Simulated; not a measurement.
## Simulated STM of Ta(210)

Aim: Tersoff-Hamann images and vacuum spectra of Ta(210).

Calculated with an electronic-structure code; plane-wave DFT, PBE-D3(BJ), built-in PAW, in the first sound run; inputs show where later runs differ.

### Step 1. Starting point

The cell holds 13 atoms: 13 Ta. Its edges and angles: a = 3.310 Å, b = 7.401 Å, c = 25.882 Å, α = 90.0°, β = 90.0°, γ = 90.0°. Vacuum lies along c.

### Step 2. Relaxing the slab

The structure is relaxed first, because levels and dipoles at a surface follow the positions of the outer atoms.

Input file input.yaml:

```yaml
crystal:
  lattice:
    - [3.31, 0.0, 0.0]
    - [0.0, 7.40138501, 0.0]
    - [0.0, 0.0, 25.8816620066]
  atoms:
    - { symbol: Ta, position: [0.5, 0.1, 0.3284178581] }
    - { symbol: Ta, position: [0.0, 0.8, 0.3570148817] }
    - { symbol: Ta, position: [0.5, 0.5, 0.3856119054] }
    - { symbol: Ta, position: [0.0, 0.2, 0.414208929] }
    - { symbol: Ta, position: [0.5, 0.9, 0.4428059527] }
    - { symbol: Ta, position: [0.0, 0.6, 0.4714029763] }
    - { symbol: Ta, position: [0.5, 0.3, 0.5] }
    - { symbol: Ta, position: [0.0, 0.0, 0.5285970237] }
    - { symbol: Ta, position: [0.5, 0.7, 0.5571940473] }
    - { symbol: Ta, position: [0.0, 0.4, 0.585791071] }
    - { symbol: Ta, position: [0.5, 0.1, 0.6143880946] }
    - { symbol: Ta, position: [0.0, 0.8, 0.6429851183] }
    - { symbol: Ta, position: [0.5, 0.5, 0.6715821419] }
kpoints:
  mp_grid: { grid: [8, 4, 1] }
hamiltonian:
  xc: pbe
  dispersion: d3bj
scf:
  occupations: { method: fermi_dirac, width: 0.1 }
  convergence: { dr2_threshold: 1.0e-08 }
efield:
  axis: 3
  dipole_correction: true
  ramp_position: 0.97
  ramp_width: 0.06
relax:
  f_tol: 0.015
  max_steps: 90
  constraints: [{ sites: [0, 1, 2, 3] }]
output:
  write_potential: true
  write_density: true
  volumetric_format: npy
```

Started as:

```
$ dft run input.yaml --threads 4 --pin off --max-ram 6144MiB --backend cpu --events-out ev --progress --plain --runs-dir out
```

Numbers of over 12 decimals in the logs are rounded to 6 here.

Output:

```text
Engine: dft, x86_64-unknown-linux-gnu
Pseudopotentials: kind: paw
Pseudopotential: Ta, paw, valence charge 13, recommended cutoff 420 eV (normal), Ta.paw
Functional definition: PBE
  parameter kappa = 0.804
  parameter beta = 0.066725
  exchange = pbe_x(kappa = kappa, mu = beta*pi^2/3)
  correlation = pbe_c(beta = beta)
Crystal: 13 atoms, lattice volume = 634.064 Å³
Basis set: ecut = 420 eV, 12517 PW (Γ), exchange–correlation on 48×100×360 points (8 copies of the dense FFT grid, shifted against one another)
Bands: 102, of which v1, the nominal top of the filled ones, is band 85 counted from 1 (84 counted from 0)
Symmetry: 2 space group operations
k-points: 15 of 32 (time reversal used)
Non-local potential: Ta, projectors of the file, l = 0: 3, l = 1: 2, l = 2: 2, l = 3: 1
PAW form: soft (Blöchl's): semilocal exchange-correlation on the pseudo side does not see the compensation charge
PAW one-centre angular grid: Ta, 590 points (default); XC on 64 Gauss nodes
Initial density: superposition of atomic densities (neutral atoms: chi_scale 0, normalization atom), corrected by the library's trained network
Initial wavefunctions: pseudopotential atomic-orbital guess
Functional: x = pbe(κ = 0.804, μ = 0.219515), c = pbe(β = 0.066725)
SCF iter   1: F=—  HF=-129117.406424 eV  |F-HF|=—  |Δ(HF+E_count)|=         —  Δρ=5.44e-3  dr2=3.47e0  ethr=1.77e-3  p=0.000 e·Å  D=1.70e-13 V/Å  ΔV_dip=-0.00 eV  dr2_dipole=4.99e-7  V_vac-E_F(+/−)=4.42/4.42 eV  ⟨swp⟩=11.3  Hψ=7874  notcnv=0
efield: sawtooth ramp at fractional position 0.9700 (set: `efield.ramp_position`, or a place that a band, a saddle search or an elastic batch's reference lends), width 0.0600; the density the first Hamiltonian is built on has a dipole p = 0.000 e·Å; the dipole correction subtracts the counter field D = 1.70e-13 V/Å, which shifts the + side's vacuum level by -0.00 eV against the − side's; the planar-averaged density in the ramp window peaks in size at 2.2e-5 e/Å³
preconditioner: auto → LDOS  [metal: Δε(μ)=0.031 eV  Ē_g=3.510 eV  σ=0.100 eV  W_gap=0.08  n_scr=112 (ndim 8)  ℏωp=11.9 eV  f_vac=0.537  D(μ)=16.59/eV (n_scr^D=110)  β→1.0]
SCF iter   2: F=—  HF=-129117.288905 eV  |F-HF|=—  |Δ(HF+E_count)|=   1.18e-1  Δρ=1.79e-3  dr2=5.48e-2  ethr=1.77e-3  p=-0.000 e·Å  D=-7.55e-6 V/Å  ΔV_dip=0.00 eV  dr2_dipole=8.90e-7  V_vac-E_F(+/−)=4.07/4.07 eV  ⟨swp⟩=2.9  Hψ=1948  notcnv=0
SCF iter   3: F=—  HF=-129117.291762 eV  |F-HF|=—  |Δ(HF+E_count)|=   2.86e-3  Δρ=4.89e-4  dr2=9.84e-3  ethr=3.24e-5  p=0.000 e·Å  D=1.56e-6 V/Å  ΔV_dip=-0.00 eV  dr2_dipole=4.30e-9  V_vac-E_F(+/−)=4.06/4.06 eV  ⟨swp⟩=2.1  Hψ=2181  notcnv=0
SCF iter   4: F=—  HF=-129117.291778 eV  |F-HF|=—  |Δ(HF+E_count)|=   1.54e-5  Δρ=1.66e-4  dr2=4.47e-4  ethr=5.82e-6  p=0.000 e·Å  D=3.50e-7 V/Å  ΔV_dip=-0.00 eV  dr2_dipole=2.72e-10  V_vac-E_F(+/−)=4.03/4.03 eV  ⟨swp⟩=2.1  Hψ=2040  notcnv=0
SCF iter   5: F=—  HF=-129117.291804 eV  |F-HF|=—  |Δ(HF+E_count)|=   2.60e-5  Δρ=5.90e-5  dr2=4.43e-5  ethr=2.65e-7  p=0.000 e·Å  D=4.27e-7 V/Å  ΔV_dip=-0.00 eV  dr2_dipole=3.26e-12  V_vac-E_F(+/−)=4.02/4.02 eV  ⟨swp⟩=3.3  Hψ=3190  notcnv=0
SCF iter   6: F=—  HF=-129117.291845 eV  |F-HF|=—  |Δ(HF+E_count)|=   4.17e-5  Δρ=2.01e-5  dr2=4.09e-6  ethr=2.62e-8  p=0.000 e·Å  D=2.39e-7 V/Å  ΔV_dip=-0.00 eV  dr2_dipole=5.43e-12  V_vac-E_F(+/−)=4.02/4.02 eV  ⟨swp⟩=2.0  Hψ=2247  notcnv=0
SCF iter   7: F=—  HF=-129117.291481 eV  |F-HF|=—  |Δ(HF+E_count)|=   3.64e-4  Δρ=6.06e-6  dr2=6.34e-7  ethr=2.42e-9  p=0.000 e·Å  D=1.13e-7 V/Å  ΔV_dip=-0.00 eV  dr2_dipole=1.82e-13  V_vac-E_F(+/−)=4.02/4.02 eV  ⟨swp⟩=2.5  Hψ=2792  notcnv=0
SCF iter   8: F=—  HF=-129117.291481 eV  |F-HF|=—  |Δ(HF+E_count)|=   3.30e-7  Δρ=1.99e-6  dr2=4.39e-8  ethr=3.75e-10  p=0.000 e·Å  D=4.76e-8 V/Å  ΔV_dip=-0.00 eV  dr2_dipole=7.35e-14  V_vac-E_F(+/−)=4.02/4.02 eV  ⟨swp⟩=2.7  Hψ=2540  notcnv=0
SCF iter   9: F=-129117.291481 eV  HF=-129117.291481 eV  |F-HF|=1.00e-8  |Δ(HF+E_count)|=   8.98e-8  Δρ=6.83e-7  dr2=4.33e-9  ethr=5.92e-12  p=0.000 e·Å  D=1.42e-8 V/Å  ΔV_dip=-0.00 eV  dr2_dipole=3.09e-13  V_vac-E_F(+/−)=4.02/4.02 eV  ⟨swp⟩=11.2  Hψ=11534  notcnv=0
SCF 1 converged in 9 iterations: F = -129117.291481 eV  dr2 = 4.33e-9
  greatest PAW one-centre occupation: 0.999 electrons in one spin orbital (limit 2), on the Ta atom at site 3 (counted from 0), in its partial waves of l = 0
relax step   1: F+E_penalty+E_count = -129117.29148148 eV  Δ(F+E_penalty+E_count) = +0.000e0 eV  max|allowed force component| = 1.893e0 eV/Å  Δτ_max = 0.0000 Å  (9 SCF iters, accepted)
Initial density: handed on by an earlier stage of this run
Initial wavefunctions: those handed on with the density
iter 1 solved again at ethr=1.18e-3 eV; its pass at ethr=3.10e-3 eV (dr2=1.99e0 eV) is discarded
SCF iter   1: F=—  HF=-129117.725503 eV  |F-HF|=—  |Δ(HF+E_count)|=         —  Δρ=7.49e-3  dr2=2.43e0  ethr=1.18e-3  p=-0.000 e·Å  D=-9.06e-8 V/Å  ΔV_dip=0.00 eV  dr2_dipole=3.10e-1  V_vac-E_F(+/−)=4.03/4.03 eV  ⟨swp⟩=1.5  Hψ=5002  notcnv=0
efield: sawtooth ramp at fractional position 0.9700 (set: `efield.ramp_position`, or a place that a band, a saddle search or an elastic batch's reference lends), width 0.0600; the density the first Hamiltonian is built on has a dipole p = -0.000 e·Å; the dipole correction subtracts the counter field D = -9.06e-8 V/Å, which shifts the + side's vacuum level by +0.00 eV against the − side's; the planar-averaged density in the ramp window peaks in size at 1.5e-6 e/Å³
preconditioner: auto → LDOS  [metal: Δε(μ)=0.010 eV  Ē_g=3.537 eV  σ=0.100 eV  W_gap=0.02  n_scr=112 (ndim 8)  ℏωp=11.9 eV  f_vac=0.544  D(μ)=17.74/eV (n_scr^D=124)  β→1.0]
SCF iter   2: F=—  HF=-129117.602757 eV  |F-HF|=—  |Δ(HF+E_count)|=   1.23e-1  Δρ=3.74e-3  dr2=2.89e-1  ethr=1.18e-3  p=0.008 e·Å  D=2.35e-3 V/Å  ΔV_dip=-0.06 eV  dr2_dipole=3.16e-5  V_vac-E_F(+/−)=3.95/4.01 eV  ⟨swp⟩=3.9  Hψ=2430  notcnv=0
SCF iter   3: F=—  HF=-129117.571437 eV  |F-HF|=—  |Δ(HF+E_count)|=   3.13e-2  Δρ=1.46e-3  dr2=6.50e-2  ethr=1.71e-4  p=-0.004 e·Å  D=-1.16e-3 V/Å  ΔV_dip=0.03 eV  dr2_dipole=1.07e-3  V_vac-E_F(+/−)=4.05/4.02 eV  ⟨swp⟩=2.9  Hψ=3120  notcnv=0
SCF iter   4: F=—  HF=-129117.563047 eV  |F-HF|=—  |Δ(HF+E_count)|=   8.39e-3  Δρ=4.09e-4  dr2=6.35e-3  ethr=3.85e-5  p=-0.003 e·Å  D=-9.78e-4 V/Å  ΔV_dip=0.03 eV  dr2_dipole=7.27e-4  V_vac-E_F(+/−)=4.04/4.01 eV  ⟨swp⟩=2.1  Hψ=2059  notcnv=0
[...]
SCF iter  10: F=-129117.638703 eV  HF=-129117.638703 eV  |F-HF|=1.39e-8  |Δ(HF+E_count)|=   3.28e-8  Δρ=6.41e-7  dr2=6.05e-9  ethr=5.92e-12  p=-0.013 e·Å  D=-3.64e-3 V/Å  ΔV_dip=0.09 eV  dr2_dipole=1.00e-10  V_vac-E_F(+/−)=4.10/4.00 eV  ⟨swp⟩=8.8  Hψ=11887  notcnv=0
SCF 3 converged in 10 iterations: F = -129117.638703 eV  dr2 = 6.05e-9
relax step   3: F+E_penalty+E_count = -129117.63870289 eV  Δ(F+E_penalty+E_count) = -7.617e-2 eV  max|allowed force component| = 2.483e-1 eV/Å  Δτ_max = 0.1943 Å  (10 SCF iters, accepted)
[...]
relax step   4: F+E_penalty+E_count = -129117.65209385 eV  Δ(F+E_penalty+E_count) = -1.339e-2 eV  max|allowed force component| = 7.676e-2 eV/Å  Δτ_max = 0.0744 Å  (9 SCF iters, accepted)
[...]
relax step   5: F+E_penalty+E_count = -129117.65273494 eV  Δ(F+E_penalty+E_count) = -6.411e-4 eV  max|allowed force component| = 3.972e-2 eV/Å  Δτ_max = 0.0117 Å  (7 SCF iters, accepted)
SCF iter   1: F=—  HF=-129117.653351 eV  |F-HF|=—  |Δ(HF+E_count)|=         —  Δρ=1.73e-4  dr2=9.44e-4  ethr=8.06e-6  p=-0.012 e·Å  D=-3.55e-3 V/Å  ΔV_dip=0.09 eV  dr2_dipole=6.46e-5  V_vac-E_F(+/−)=4.09/4.00 eV  ⟨swp⟩=2.0  Hψ=2042  notcnv=0
efield: sawtooth ramp at fractional position 0.9700 (set: `efield.ramp_position`, or a place that a band, a saddle search or an elastic batch's reference lends), width 0.0600; the density the first Hamiltonian is built on has a dipole p = -0.012 e·Å; the dipole correction subtracts the counter field D = -3.55e-3 V/Å, which shifts the + side's vacuum level by +0.09 eV against the − side's; the planar-averaged density in the ramp window peaks in size at 2.7e-6 e/Å³
preconditioner: auto → LDOS  [metal: Δε(μ)=0.017 eV  Ē_g=3.570 eV  σ=0.100 eV  W_gap=0.04  n_scr=112 (ndim 8)  ℏωp=11.9 eV  f_vac=0.548  D(μ)=16.95/eV (n_scr^D=112)  β→1.0]
SCF iter   2: F=—  HF=-129117.653291 eV  |F-HF|=—  |Δ(HF+E_count)|=   5.99e-5  Δρ=8.49e-5  dr2=1.24e-4  ethr=5.59e-7  p=-0.013 e·Å  D=-3.67e-3 V/Å  ΔV_dip=0.10 eV  dr2_dipole=1.38e-6  V_vac-E_F(+/−)=4.09/4.00 eV  ⟨swp⟩=2.0  Hψ=2286  notcnv=0
SCF iter   3: F=—  HF=-129117.653286 eV  |F-HF|=—  |Δ(HF+E_count)|=   4.58e-6  Δρ=3.24e-5  dr2=2.83e-5  ethr=7.36e-8  p=-0.013 e·Å  D=-3.61e-3 V/Å  ΔV_dip=0.09 eV  dr2_dipole=7.67e-9  V_vac-E_F(+/−)=4.09/4.00 eV  ⟨swp⟩=2.7  Hψ=2739  notcnv=0
SCF iter   4: F=—  HF=-129117.653303 eV  |F-HF|=—  |Δ(HF+E_count)|=   1.68e-5  Δρ=8.30e-6  dr2=1.67e-6  ethr=1.68e-8  p=-0.013 e·Å  D=-3.64e-3 V/Å  ΔV_dip=0.09 eV  dr2_dipole=5.89e-9  V_vac-E_F(+/−)=4.09/4.00 eV  ⟨swp⟩=2.1  Hψ=2118  notcnv=0
SCF iter   5: F=—  HF=-129117.652931 eV  |F-HF|=—  |Δ(HF+E_count)|=   3.72e-4  Δρ=2.31e-6  dr2=1.03e-7  ethr=9.87e-10  p=-0.013 e·Å  D=-3.65e-3 V/Å  ΔV_dip=0.09 eV  dr2_dipole=2.89e-10  V_vac-E_F(+/−)=4.09/4.00 eV  ⟨swp⟩=2.1  Hψ=2290  notcnv=0
SCF iter   6: F=-129117.652931 eV  HF=-129117.652931 eV  |F-HF|=1.19e-8  |Δ(HF+E_count)|=   6.95e-8  Δρ=7.15e-7  dr2=4.96e-9  ethr=5.92e-12  p=-0.013 e·Å  D=-3.65e-3 V/Å  ΔV_dip=0.09 eV  dr2_dipole=4.28e-10  V_vac-E_F(+/−)=4.09/4.00 eV  ⟨swp⟩=9.1  Hψ=12452  notcnv=0
SCF 6 converged in 6 iterations: F = -129117.652931 eV  dr2 = 4.96e-9
relax step   6: F+E_penalty+E_count = -129117.65293119 eV  Δ(F+E_penalty+E_count) = -1.963e-4 eV  max|allowed force component| = 7.749e-3 eV/Å  Δτ_max = 0.0029 Å  (6 SCF iters, accepted)
NSCF: frozen V_eff on 15 k-points
the band table was solved once a step of the walk had ended and its energy, with any forces and stress, was formed, with the checks that follow a solve (7278 applications of the Hamiltonian). They found nothing against the state; the energy, forces and stress were not computed again (output.eigenvalues in the input reference)
WARN: The output density's exchange-correlation potential varies sharply where the density is thin. Do not read a vacuum level from v_tot or v_xc, or from such a field of the output density. On a cell that repeats whose density bears no net charge and no dipole along the vacuum's axis use v_es (v_loc + v_h of the components); under efield.dipole_correction with no amplitude use v_es + v_field, which holds any externa [...]
SCF converged after 6 iterations
Free energy (F): -129117.652931 eV
Harris-Foulkes:  -129117.652931 eV  (|F-HF|=1.19e-8)
Internal energy: -129117.102115 eV  (E = F + TS)
E sigma→0 (E₀):  -129117.377523 eV
Entropy (-TS):   -0.550816 eV (-42.370 meV/atom)
Fermi energy:    4.508946 eV
Dipole field:    D = -0.003668 V/Å  (p = -0.012852 e·Å, saw-weighted, corrected)
Work function:   Φ+ = 4.0919 eV   Φ− = 3.9970 eV
Levels:          The Fermi level and band energies are counted from a zero that moves with the ramp; work functions are not
--- Per-component energies (eV) ---
  E_band       = -3762.756469
  E_kinetic    = 4741.899036
  E_local      = -191173.673773  (includes V_loc(G=0)·N_el)
  E_nonlocal   = 195.306799
  E_hartree    = 93288.929114
  E_xc         = -2829.036037
  E_vxc        = -2637.950554  (∫ρ·V_xc dr)
  E_paw        = -109154.929621  (= ΣΔE_a)
  E_vpaw       = -1466.149940  (= ΣTr[D̂ρ^β])
  E_aug_tail   = 0.001875  (compensation charges beyond the density's cutoff)
  E_efield     = 0.000024  (sawtooth field / dipole correction)
  E_vefield    = -0.049488  (∫n·V_field dr)
  E_ewald      = 75820.601366
  E_disp       = -6.200896  (pairwise vdW)
  E_smearing   = -0.550816  (= −TS)
  E_closure    = -0.000000  (closes the sum)
  Σ components = -129117.652931   (vs F -129117.652931, Δ=0.00e0)
--- Forces (eV/Å), atoms counted from 1 ---
  atom   1  Ta     0.00000000    -0.37930327     1.85001681
  atom   2  Ta     0.00000000     0.73519902    -0.36804862
  atom   3  Ta     0.00000000    -0.03495384    -0.24709123
  atom   4  Ta     0.00000000    -0.32236642    -1.23350329
  atom   5  Ta     0.00000000     0.00198823     0.00097298
  atom   6  Ta     0.00000000    -0.00167845    -0.00234837
  atom   7  Ta     0.00000000    -0.00022721     0.00152717
  atom   8  Ta     0.00000000     0.00017335    -0.00122447
  atom   9  Ta     0.00000000     0.00115764     0.00305826
  atom  10  Ta     0.00000000     0.00284031    -0.00774919
  atom  11  Ta     0.00000000    -0.00018362     0.00235733
  atom  12  Ta     0.00000000    -0.00141352    -0.00345588
  atom  13  Ta     0.00000000    -0.00122941     0.00547940
  max |Σ_I F_I| component: 9.09e-6 eV/Å
--- Band table (eV; the first three rows and the last of 15) ---
  k-point 0: bands = [... 81 lower, 4.4890, 4.6068, 4.7239, 4.7832, 4.8851, 4.9854, 5.0204, 5.0584, ... 13 higher]
  k-point 1: bands = [... 81 lower, 4.5621, 4.8598, 4.9652, 5.0022, 5.0339, 5.0981, 5.1443, 5.2343, ... 13 higher]
  k-point 2: bands = [... 81 lower, 4.6450, 4.7309, 4.7792, 5.0116, 5.2400, 5.2693, 5.4792, 5.5449, ... 13 higher]
  k-point 14: bands = [... 81 lower, 4.0137, 4.2502, 4.2705, 4.3013, 4.4492, 4.5761, 4.9999, 5.1883, ... 13 higher]
--- Relaxed structure (6 steps of the walk, 6 accepted, 0 SCFs on fresh bases) ---
  F+E_penalty+E_count = -129117.65293119 eV   max|allowed force component| = 7.749e-3 eV/Å
  atoms:
    - { symbol: Ta, position: [0.500000, 0.100000, 0.328418] }
    - { symbol: Ta, position: [0.0, 0.800000, 0.357015] }
    - { symbol: Ta, position: [0.500000, 0.5, 0.385612] }
    - { symbol: Ta, position: [0.0, 0.200000, 0.414209] }
    - { symbol: Ta, position: [0.500000, 0.898885, 0.439620] }
    - { symbol: Ta, position: [0.0, 0.600979, 0.468005] }
    - { symbol: Ta, position: [0.500000, 0.297887, 0.497464] }
    - { symbol: Ta, position: [0.0, -0.00387235, 0.526948] }
    - { symbol: Ta, position: [0.500000, 0.698745, 0.554661] }
    - { symbol: Ta, position: [0.0, 0.395393, 0.581312] }
    - { symbol: Ta, position: [0.500000, 0.088782, 0.611258] }
    - { symbol: Ta, position: [0.0, 0.789717, 0.637850] }
    - { symbol: Ta, position: [0.500000, 0.495592, 0.657488] }
```

Elapsed: 78 s, on 4 threads of Intel Xeon 6975P-C (Granite Rapids), shared host; peak memory 1.8 GiB.

The steps of the relaxation:

| step | energy less that of the first step (eV) | largest force component (eV/Å) |
| --- | --- | --- |
| 1 | 0.0000 | 1.8929 |
| 2 | -0.2711 | 0.5392 |
| 3 | -0.3472 | 0.2483 |
| 4 | -0.3606 | 0.0768 |
| 5 | -0.3613 | 0.0397 |
| 6 | -0.3615 | 0.0077 |

Forces are held to the 2 operations that the run works with; a distortion that breaks them can't arise in this run.

The atoms that moved most (Å):

| atom | dx | dy | dz | length |
| --- | --- | --- | --- | --- |
| Ta13 | 0.000 | -0.033 | -0.365 | 0.366 |
| Ta12 | 0.000 | -0.076 | -0.133 | 0.153 |
| Ta10 | 0.000 | -0.034 | -0.116 | 0.121 |
| Ta11 | 0.000 | -0.083 | -0.081 | 0.116 |
| Ta6 | 0.000 | 0.007 | -0.088 | 0.088 |
| Ta5 | 0.000 | -0.008 | -0.082 | 0.083 |
| Ta7 | 0.000 | -0.016 | -0.066 | 0.067 |
| Ta9 | 0.000 | -0.009 | -0.066 | 0.066 |

Numbers from this step:

* energy at zero smearing: -129117.3775 eV
* work function, upper face: 4.092 eV
* work function, lower face: 3.997 eV
* dipole along the normal: -0.01285 e·Å
* step between the vacuum levels: 0.09492 eV

The relaxation took 6 steps and lowered the energy by 0.36 eV; the largest force on the free atoms ends at 0.0077 eV/Å.

The work function of the upper face is 4.09 eV.

[end of part 1 of 4]

[Logs are printed without paths, hosts, clocks, repeated set-up lines and the standing remarks that a program may print on its own settings, such as how far it seeks lower states.]

[Hosts, paths, dates, database ids (printed as entryN), source tags and the programs' standing remarks are cut or masked in the printed files.]
